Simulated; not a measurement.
# Generalised stacking fault on (111) (shuffle set) of a GaAs-GaSb solid solution (48 atoms): cheaper and dearer calculations compared, part 2 of 3

One fixed geometry of generalised stacking fault on (111) (shuffle set) of a GaAs-GaSb solid solution (48 atoms) is solved on a ladder of settings. A setting counts as converged where the r.m.s. difference of forces stays under 1 % of the r.m.s. force.

Kohn-Sham DFT, PBE, PAW (set soft_2), plane waves.

The cell: 24 Ga, 10 Sb and 14 As. The host structure and its lattice constant were typed by rule, without a check against the phase diagram. No spin–orbit coupling is included.

So far. Step 4 (Cutoff 600 eV): Forces differ from the reference by 0.069 meV/Å r.m.s., 0.013 % of their size, well within a tolerance of 1 %; the energy by -1.3 meV/atom. It took 2.6 min and 9 cycles; the reference's time can't be set against it, since the two runs asked for unlike analyses. Step 5 (K-mesh 3×3×2): Forces differ from the reference by 21 meV/Å r.m.s., 3.9 % of their size, over a tolerance of 1 %; the energy by -19 meV/atom and the pressure by -0.11 GPa.

## (6) Support functions low

With localised support functions most steps grow linearly with size, though the diagonalisation grows faster unless the density matrix is cut; this run measures error and cost at this size. The level low gives here a grid of 48×36×90 points and a radius of 4.37 Å.

This step: Kohn-Sham DFT, PBE, PAW (set soft_2), localised support functions (low).

Input file input.yaml:

```yaml
crystal:
  lattice:
    - [8.2665, 0.0, 0.0]
    - [0.0, 7.159, 0.0]
    - [2.06663, 0.0, 20.24871]
  atoms:
    [... the 48 atom lines of step 2 ...]
kpoints:
  mp_grid: { grid: [2, 2, 1] }
hamiltonian:
  xc: pbe
scf:
  occupations: { method: fermi_dirac, width: 0.05 }
  eigensolver: { kind: { support_functions: { accuracy: low } } }
  mixing: { beta: 0.4 }
  max_iter: 150
output:
  forces: true
  stress: true
```

On the command line:

```
$ dft run input.yaml --threads 4 --pin off --max-ram 8192MiB --backend cpu --events-out ev --progress --plain --runs-dir out
```

Numbers of over 12 decimals in the logs are rounded to 6 here.

The log of the run:

```text
Warning: scf.eigensolver.kind.support_functions: disabling space-group detection — the functions' gradient is summed over unrotated k-points, so no spatial operation reduces the k-mesh or symmetrises the density; time reversal is kept, so that k and −k are solved as one point where they differ and the mesh holds both, and exact exchange and, on two spinor components, a DFT+U term hold to it where the run has them: [...]
settings of this run that can trade accuracy for cost: scf.eigensolver.kind.support_functions; scf.eigensolver.kind.support_functions.accuracy: low [...]
[...]
Crystal: 48 atoms, lattice volume = 1198.316 Å³
Basis set: ecut = 420 eV, 23361 PW (Γ), exchange–correlation on 120×96×288 points (8 copies of the dense FFT grid, shifted against one another)
Bands: 404, of which v1, the nominal top of the filled ones, is band 336 counted from 1 (335 counted from 0)
Symmetry: 1 space group operations
k-points: 4
[...]
Eigensolver: Support functions (low, 48×36×90 points, laid for a spacing of at most 0.228497 Å, radius 4.366995 Å, 3 species' potentials softened for the grid, 2 wholly corrected for its errors in the mean over positions, 3 with the egg-box correction, energy correction by stochastic trace)
[...]
SCF iter   1: F=—  HF=-223610.085156 eV  |F-HF|=—  |Δ(HF+E_count)|=         —  Δρ=2.95e-2  dr2=9.20e0  ethr=1.00e-1
[...]
SCF iter  15: F=—  HF=-223628.043762 eV  |F-HF|=—  |Δ(HF+E_count)|=   1.20e-3  Δρ=2.39e-5  dr2=1.11e-5  ethr=4.62e-9  κ⁻¹=5.4e-5(r=7)
SCF iter  16: F=-223628.044794 eV  HF=-223628.044795 eV  |F-HF|=1.03e-6  |Δ(HF+E_count)|=   1.03e-3  Δρ=1.89e-5  dr2=5.67e-6  ethr=1.65e-9
SCF 1 converged in 16 iterations: F = -223628.069570 eV  dr2 = 5.67e-6
[...]
SCF converged after 16 iterations
Stability not checked: this state was not tested for a lower state beside it, because the mixer in use, unlike msr1, does not test its closes by its own steps (another_mixer; see scf.mixing.algorithm and scf.lower_state_search)
Free energy (F): -223628.069570 eV
[...]
Internal energy: -223627.969684 eV  (E = F + TS)
E sigma→0 (E₀):  -223628.019627 eV
Entropy (-TS):   -0.099886 eV (-2.081 meV/atom)
Fermi energy:    8.031247 eV
[...]
Σ components = -223628.069570   (vs F -223628.069570, Δ=0.00e0)
--- Forces (eV/Å), atoms counted from 1 ---
  atom   1  Ga     0.74872395     0.48627644     0.72955065
  atom   2  Sb     0.05674597    -0.01539528    -1.38424902
  atom   3  Ga    -1.01313299     0.76027939     0.95741257
  atom   4  As     0.07475547     0.00330181     0.07770438
[...]
atom  48  Sb    -0.11091220     0.36513020    -0.15751339
  max |Σ_I F_I| component: 4.99e-3 eV/Å
--- Stress (GPa, compression-positive) ---
        3.600174      -0.030715       0.093813
       -0.030715       3.317238      -0.710664
        0.093813      -0.710665       3.563344
  P = ⅓ Tr σ = 3.4936 GPa (34.936 kbar)
--- Band table (eV) ---
[...]
guard bands above this table: 59 of the run's 404 bands (output.publish_guard_bands: true publishes all)
[...]
```

It took 3.5 min on 4 threads of Arm Neoverse V1, shared host; peak memory 2.6 GiB; 14 min of CPU time.

The program notes that the band table was not solved further than the SCF left it, the correction for the support functions is uncertain and it switched symmetry off.

Keys that differ from the reference: support_functions.accuracy = "low", scf.max_iter = 150 and scf.mixing.beta = 0.4.

Forces differ from the reference by 0.46 meV/Å r.m.s., 0.085 % of their size, well within a tolerance of 1 %; the energy by -1.5 meV/atom. It took 3.5 min and 16 cycles; the reference's time can't be set against it, since the two runs asked for unlike analyses. The two runs also began from different starting densities, which bears on cycles and time.

## (7) Γ point alone

Γ alone is the cheapest sampling; it is sound only if the cell is large enough.

This step: Kohn-Sham DFT, PBE, PAW (set soft_2), plane waves.

input.yaml, the sections that differ from step 6:

```yaml
kpoints:
  mp_grid: { grid: [1, 1, 1] }
scf:
  occupations: { method: fermi_dirac, width: 0.05 }
output:
  forces: true
  stress: true
  populations: true
  dos:
    method: { smearing: { sigma: 0.15 } }
    de: 0.1
    projected: { site_lists: { As: [As], Ga: [Ga], Sb: [Sb] } }
  eigenvalues: true
# crystal, hamiltonian: as in step 6
```

The log of the run:

```text
[...]
Crystal: 48 atoms, lattice volume = 1198.316 Å³
Basis set: ecut = 420 eV, 23361 PW (Γ), exchange–correlation on 120×96×288 points (8 copies of the dense FFT grid, shifted against one another)
Bands: 404, of which v1, the nominal top of the filled ones, is band 336 counted from 1 (335 counted from 0)
Symmetry: 1 space group operations
[...]
k-points: 1
[...]
SCF iter   1: F=—  HF=-223616.439647 eV  |F-HF|=—  |Δ(HF+E_count)|=         —  Δρ=6.19e-3  dr2=6.43e-1  ethr=1.77e-3  ⟨swp⟩=6.0  Hψ=1461  notcnv=0
[...]
SCF iter  13: F=-223616.302014 eV  HF=-223616.302014 eV  |F-HF|=3.00e-8  |Δ(HF+E_count)|=   1.24e-8  Δρ=9.11e-7  dr2=3.65e-8  ethr=1.49e-11  ⟨swp⟩=10.0  Hψ=1874  notcnv=0
SCF 1 converged in 13 iterations: F = -223616.302014 eV  dr2 = 3.65e-8
[...]
SCF converged after 13 iterations
Free energy (F): -223616.302014 eV
[...]
Internal energy: -223616.057205 eV  (E = F + TS)
E sigma→0 (E₀):  -223616.179609 eV
Entropy (-TS):   -0.244810 eV (-5.100 meV/atom)
Fermi energy:    8.106206 eV
[...]
--- Forces (eV/Å), atoms counted from 1 ---
  atom   1  Ga     0.78238037     0.39600728     0.76386719
  atom   2  Sb     0.03225455     0.01241609    -1.32706141
  atom   3  Ga    -1.02382614     0.60969516     1.09321721
  atom   4  As     0.09085421     0.36264268    -0.17939817
  atom   5  Ga    -1.05470822     0.26603524     0.76481144
  atom   6  As    -0.00185271    -0.03026424    -0.48670747
  atom   7  Ga     1.02408049    -0.74822961     0.55929474
  atom   8  As     0.06459937     0.33603977    -0.05355466
  atom   9  Ga     0.15551401    -0.23435539     1.20588175
  atom  10  As    -0.19002549    -0.03406777    -0.36294754
  atom  11  Ga    -1.19044290    -1.02217657     0.83902437
  atom  12  As    -0.12991620     0.15757790    -0.11907891
  atom  13  Ga     0.01581337    -0.22188522     0.01607338
  atom  14  As    -0.08739417     0.33874740     0.01556097
[...]
atom  47  Ga     0.03531058    -0.05487237    -1.12821485
  atom  48  Sb    -0.12017182     0.35936446    -0.05389441
  max |Σ_I F_I| component: 1.14e-5 eV/Å
--- Stress (GPa, compression-positive) ---
       11.948679       0.068336      -0.108621
        0.068336       1.089563      -0.757354
       -0.108621      -0.757354       2.808764
  P = ⅓ Tr σ = 5.2823 GPa (52.823 kbar)
--- Band table (eV) ---
[...]
--- Löwdin populations: 48 sites ---
  site symbol       q [e]
     0     Ga     13.0444
     1     Sb     14.7431
     2     Ga     13.1160
[...]
47     Sb     14.6056
  spilling = 0.001668 (of n_electrons = 672.000000)
```

Run time: 22 s. Hardware: 4 threads; peak memory 1.7 GiB.

Forces differ from the reference by 146 meV/Å r.m.s., 27 % of their size, far over a tolerance of 1 %; the energy by +244 meV/atom and the pressure by +1.8 GPa. The setting is coarser than the default on purpose.

## (8) Accuracy high

The program's preset is set to high. The cutoff stays at 420 eV, so this doesn't test the plane-wave basis.

input.yaml, the sections that differ from step 7:

```yaml
kpoints:
  mp_grid: { grid: [2, 2, 1] }
output:
  forces: true
  stress: true
  populations: true
  dos:
    method: { smearing: { sigma: 0.1 } }
    de: 0.1
    projected: { site_lists: { As: [As], Ga: [Ga], Sb: [Sb] } }
  eigenvalues: true
accuracy: high
# crystal, hamiltonian, scf: as in step 7
```

The log of the run:

```text
[...]
Crystal: 48 atoms, lattice volume = 1198.316 Å³
Basis set: ecut = 420 eV, 23361 PW (Γ), exchange–correlation on 128×108×320 points (8 copies of the dense FFT grid, shifted against one another)
Bands: 404, of which v1, the nominal top of the filled ones, is band 336 counted from 1 (335 counted from 0)
Symmetry: 1 space group operations
[...]
k-points: 4
[...]
SCF iter   1: F=—  HF=-223628.050833 eV  |F-HF|=—  |Δ(HF+E_count)|=         —  Δρ=2.10e-3  dr2=1.09e-1  ethr=1.77e-3  ⟨swp⟩=6.0  Hψ=5872  notcnv=0  defer=21
[...]
SCF iter  11: F=—  HF=-223627.997569 eV  |F-HF|=—  |Δ(HF+E_count)|=  8.73e-10  Δρ=1.77e-7  dr2=1.04e-9  ethr=1.08e-12  ⟨swp⟩=2.0  Hψ=2461  notcnv=0
SCF iter  12: F=-223627.997569 eV  HF=-223627.997569 eV  |F-HF|=1.75e-10  |Δ(HF+E_count)|=    0.00e0  Δρ=7.00e-8  dr2=1.50e-10  ethr=1.00e-12  ⟨swp⟩=4.0  Hψ=4851  notcnv=0
SCF 1 converged in 12 iterations: F = -223627.997569 eV  dr2 = 1.50e-10
[...]
SCF converged after 12 iterations
Free energy (F): -223627.997569 eV
[...]
Internal energy: -223627.897503 eV  (E = F + TS)
E sigma→0 (E₀):  -223627.947536 eV
Entropy (-TS):   -0.100066 eV (-2.085 meV/atom)
Fermi energy:    8.031359 eV
[...]
Σ components = -223627.997569   (vs F -223627.997569, Δ=0.00e0)
--- Forces (eV/Å), atoms counted from 1 ---
  atom   1  Ga     0.74940941     0.48613824     0.72875517
  atom   2  Sb     0.05657174    -0.01573102    -1.38451595
  atom   3  Ga    -1.01326117     0.76019465     0.95699992
  atom   4  As     0.07463216     0.00329320     0.07788995
[...]
atom  48  Sb    -0.11091025     0.36544762    -0.15665096
  max |Σ_I F_I| component: 1.35e-6 eV/Å
--- Stress (GPa, compression-positive) ---
        3.595581      -0.030762       0.094343
       -0.030762       3.313035      -0.711156
        0.094343      -0.711156       3.558053
  P = ⅓ Tr σ = 3.4889 GPa (34.889 kbar)
--- Band table (eV) ---
[...]
--- Löwdin populations: 48 sites ---
  site symbol       q [e]
     0     Ga     13.1126
     1     Sb     14.6955
     2     Ga     13.1372
[...]
47     Sb     14.5753
  spilling = 0.001601 (of n_electrons = 672.000000)
```

It took 1.7 min on 4 threads; peak memory 5.4 GiB.

Forces differ from the reference by 0.006 meV/Å r.m.s., 0.001 % of their size, well within a tolerance of 1 %.

## (9) Functional r2SCAN (500 eV)

The meta-GGA r2SCAN uses the kinetic energy density as well as the density and its gradient. Besides, the cutoff goes from 420 to 500 eV.

This step: Kohn-Sham DFT, r2SCAN, PAW (set soft_2), plane waves.

input.yaml, the sections that differ from step 8:

```yaml
hamiltonian:
  xc: r2scan
output:
  forces: true
  stress: true
  populations: intrinsic
  dos:
    method: { smearing: { sigma: 0.15 } }
    de: 0.1
    projected: { site_lists: { As: [As], Ga: [Ga], Sb: [Sb] } }
  eigenvalues: true
# crystal, kpoints, scf: as in step 8
# accuracy: removed
```

The log of the run:

```text
[...]
Crystal: 48 atoms, lattice volume = 1198.316 Å³
Basis set: ecut = 500 eV, 30329 PW (Γ), exchange–correlation on 256×216×600 points (64 copies of the dense FFT grid, shifted against one another)
Bands: 404, of which v1, the nominal top of the filled ones, is band 336 counted from 1 (335 counted from 0)
Symmetry: 1 space group operations
[...]
k-points: 4
[...]
SCF iter   1: F=—  HF=-224070.215256 eV  |F-HF|=—  |Δ(HF+E_count)|=         —  Δρ=8.48e-3  dr2=4.78e-1  dr2_τ=9.21e-2  ethr=1.77e-3  ⟨swp⟩=6.0  Hψ=5891  notcnv=0  defer=29
[...]
SCF iter   8: F=—  HF=-224070.425481 eV  |F-HF|=—  |Δ(HF+E_count)|=   1.05e-7  Δρ=3.41e-6  dr2=2.42e-7  dr2_τ=3.39e-9  ethr=4.70e-10  ⟨swp⟩=2.0  Hψ=2387  notcnv=0  defer=230
SCF iter   9: F=-224070.425481 eV  HF=-224070.425481 eV  |F-HF|=7.71e-9  |Δ(HF+E_count)|=   8.27e-8  Δρ=1.15e-6  dr2=2.20e-8  dr2_τ=3.97e-10  ethr=1.49e-11  ⟨swp⟩=11.2  Hψ=8579  notcnv=0
SCF 1 converged in 9 iterations: F = -224070.425481 eV  dr2 = 2.20e-8
[...]
SCF converged after 9 iterations
Free energy (F): -224070.425481 eV
[...]
Internal energy: -224070.372501 eV  (E = F + TS)
E sigma→0 (E₀):  -224070.398991 eV
Entropy (-TS):   -0.052980 eV (-1.104 meV/atom)
Fermi energy:    7.928321 eV
[...]
Σ components = -224070.425481   (vs F -224070.425481, Δ=0.00e0)
--- Forces (eV/Å), atoms counted from 1 ---
  atom   1  Ga     0.79205588     0.47646006     0.58860549
  atom   2  Sb     0.05692700    -0.02415846    -1.24771761
  atom   3  Ga    -1.05664449     0.74711456     0.99505528
  atom   4  As     0.07436807     0.01425007     0.10043940
[...]
atom  48  Sb    -0.12777086     0.42172270    -0.23383515
  max |Σ_I F_I| component: 5.85e-5 eV/Å
--- Stress (GPa, compression-positive) ---
        0.731094      -0.033627       0.109710
       -0.033627       0.851220      -0.775049
        0.109710      -0.775049       1.381125
  P = ⅓ Tr σ = 0.9878 GPa (9.878 kbar)
--- Band table (eV) ---
[...]
--- intrinsic populations: 48 sites ---
  site symbol       q [e]
     0     Ga     13.1022
     1     Sb     14.7571
     2     Ga     13.1345
[...]
47     Sb     14.6090
  spilling = 0.000000 (of n_electrons = 672.000000)
```

Elapsed: 2.8 min, on 4 threads; peak memory 5.9 GiB; 11 min of CPU time.

Forces differ from the reference by 46 meV/Å r.m.s., 8.4 % of their size; the pressure by -2.5 GPa. It took 2.8 min and 9 cycles; the reference's time can't be set against it, since the two runs asked for unlike analyses.

## (10) Support functions medium

The level medium is asked for. Here it resolves to the same grid and radius as in the run with support functions low, so the basis is not new.

This step: Kohn-Sham DFT, PBE, PAW (set soft_2), localised support functions (medium).

input.yaml, the sections that differ from step 9:

```yaml
hamiltonian:
  xc: pbe
scf:
  occupations: { method: fermi_dirac, width: 0.05 }
  eigensolver: { kind: { support_functions: { accuracy: medium } } }
  mixing: { beta: 0.4 }
  max_iter: 150
output:
  forces: true
  stress: true
# crystal, kpoints: as in step 9
```

The log of the run:

```text
[...]
Crystal: 48 atoms, lattice volume = 1198.316 Å³
Basis set: ecut = 420 eV, 23361 PW (Γ), exchange–correlation on 120×96×288 points (8 copies of the dense FFT grid, shifted against one another)
Bands: 404, of which v1, the nominal top of the filled ones, is band 336 counted from 1 (335 counted from 0)
Symmetry: 1 space group operations
k-points: 4
[...]
Eigensolver: Support functions (medium, 48×36×90 points, laid for a spacing of at most 0.228497 Å, radius 4.366995 Å, 3 species' potentials softened for the grid, 2 wholly corrected for its errors in the mean over positions, 3 with the egg-box correction, energy correction by stochastic trace)
[...]
SCF iter   1: F=—  HF=-223610.085156 eV  |F-HF|=—  |Δ(HF+E_count)|=         —  Δρ=2.95e-2  dr2=9.20e0  ethr=1.00e-1
[...]
SCF iter  18: F=—  HF=-223628.046514 eV  |F-HF|=—  |Δ(HF+E_count)|=   8.11e-4  Δρ=5.01e-6  dr2=1.14e-6  ethr=3.72e-10  κ⁻¹=1.1e-5(r=7)
SCF iter  19: F=-223628.047244 eV  HF=-223628.047245 eV  |F-HF|=3.52e-7  |Δ(HF+E_count)|=   7.30e-4  Δρ=4.85e-6  dr2=8.05e-7  ethr=1.70e-10
SCF 1 converged in 19 iterations: F = -223628.069607 eV  dr2 = 8.05e-7
[...]
SCF converged after 19 iterations
[...]
Free energy (F): -223628.069607 eV
[...]
Internal energy: -223627.969713 eV  (E = F + TS)
E sigma→0 (E₀):  -223628.019660 eV
Entropy (-TS):   -0.099894 eV (-2.081 meV/atom)
Fermi energy:    8.031214 eV
[...]
Σ components = -223628.069607   (vs F -223628.069607, Δ=0.00e0)
--- Forces (eV/Å), atoms counted from 1 ---
  atom   1  Ga     0.74871390     0.48629649     0.72951813
  atom   2  Sb     0.05675866    -0.01535122    -1.38418657
  atom   3  Ga    -1.01312482     0.76029970     0.95734746
  atom   4  As     0.07469317     0.00330921     0.07772032
[...]
atom  48  Sb    -0.11083878     0.36509321    -0.15755685
  max |Σ_I F_I| component: 4.88e-3 eV/Å
--- Stress (GPa, compression-positive) ---
        3.599449      -0.030699       0.093848
       -0.030699       3.316377      -0.710720
        0.093849      -0.710722       3.562729
  P = ⅓ Tr σ = 3.4929 GPa (34.929 kbar)
--- Band table (eV) ---
[...]
```

Wall time 4 min (4 threads); peak memory 2.6 GiB; 15 min of CPU time.

Keys that differ from the reference: support_functions.accuracy = "medium", scf.max_iter = 150 and scf.mixing.beta = 0.4.

Forces differ from the reference by 0.43 meV/Å r.m.s., 0.081 % of their size, well within a tolerance of 1 %; the energy by -1.5 meV/atom. It took 4 min and 19 cycles; the reference's time can't be set against it, since the two runs asked for unlike analyses. The two runs also began from different starting densities, which bears on cycles and time.

## (11) What each setting buys

Differences are against the plane-wave reference (Kohn-Sham DFT, PBE, PAW (set soft_2), plane waves), whose r.m.s. force component is 0.541 eV/Å. Energies are set beside the reference only for runs with its functional, potentials and electron count. The program adds a Pulay correction for the finite basis to its stress, so pressure follows the cutoff otherwise than in a code without one. Times are for 4 threads of Arm Neoverse V1, shared host. The reference's time includes the DOS and grids, which some other runs skip.

| run | Δ force, r.m.s. (meV/Å) | share of r.m.s. force (%) | Δ energy (meV/atom) | Δ pressure (GPa) | cycles | time | host memory (GiB) |
| --- | --- | --- | --- | --- | --- | --- | --- |
| reference | - | - | - | - | 9 | 95 s | 5.2 |
| cutoff 350 eV | 1.04 | 0.192 | 5.52 | 0.0596 | 9 | 71 s | 6.1 |
| cutoff 600 eV | 0.069 | 0.0128 | -1.34 | -9.0e-4 | 9 | 2.6 min | 6.2 |
| k-mesh 3×3×2 | 21.2 | 3.92 | -18.7 | -0.114 | 9 | 7.1 min | 4.8 |
| support functions low | 0.457 | 0.0846 | -1.5 | 0.0047 | 16 | 3.5 min | 2.6 |
| Γ point alone | 146 | 26.9 | 244 | 1.79 | 13 | 22 s | 1.7 |
| accuracy high | 0.006 | 0.001 | 0 | 0 | 12 | 1.7 min | 5.4 |
| functional r2SCAN (500 eV) | 45.6 | 8.43 | - | -2.50 | 9 | 2.8 min | 5.9 |
| support functions medium | 0.435 | 0.0805 | -1.50 | 0.004 | 19 | 4 min | 2.6 |

(Part 2 of 3 ends here.)

[Logs are printed without paths, hosts, clocks, repeated set-up lines and the standing remarks that a program may print on its own settings, such as how far it seeks lower states.]

[Hosts, paths, dates, database ids (printed as entryN), source tags and the programs' standing remarks are cut or masked in the printed files.]
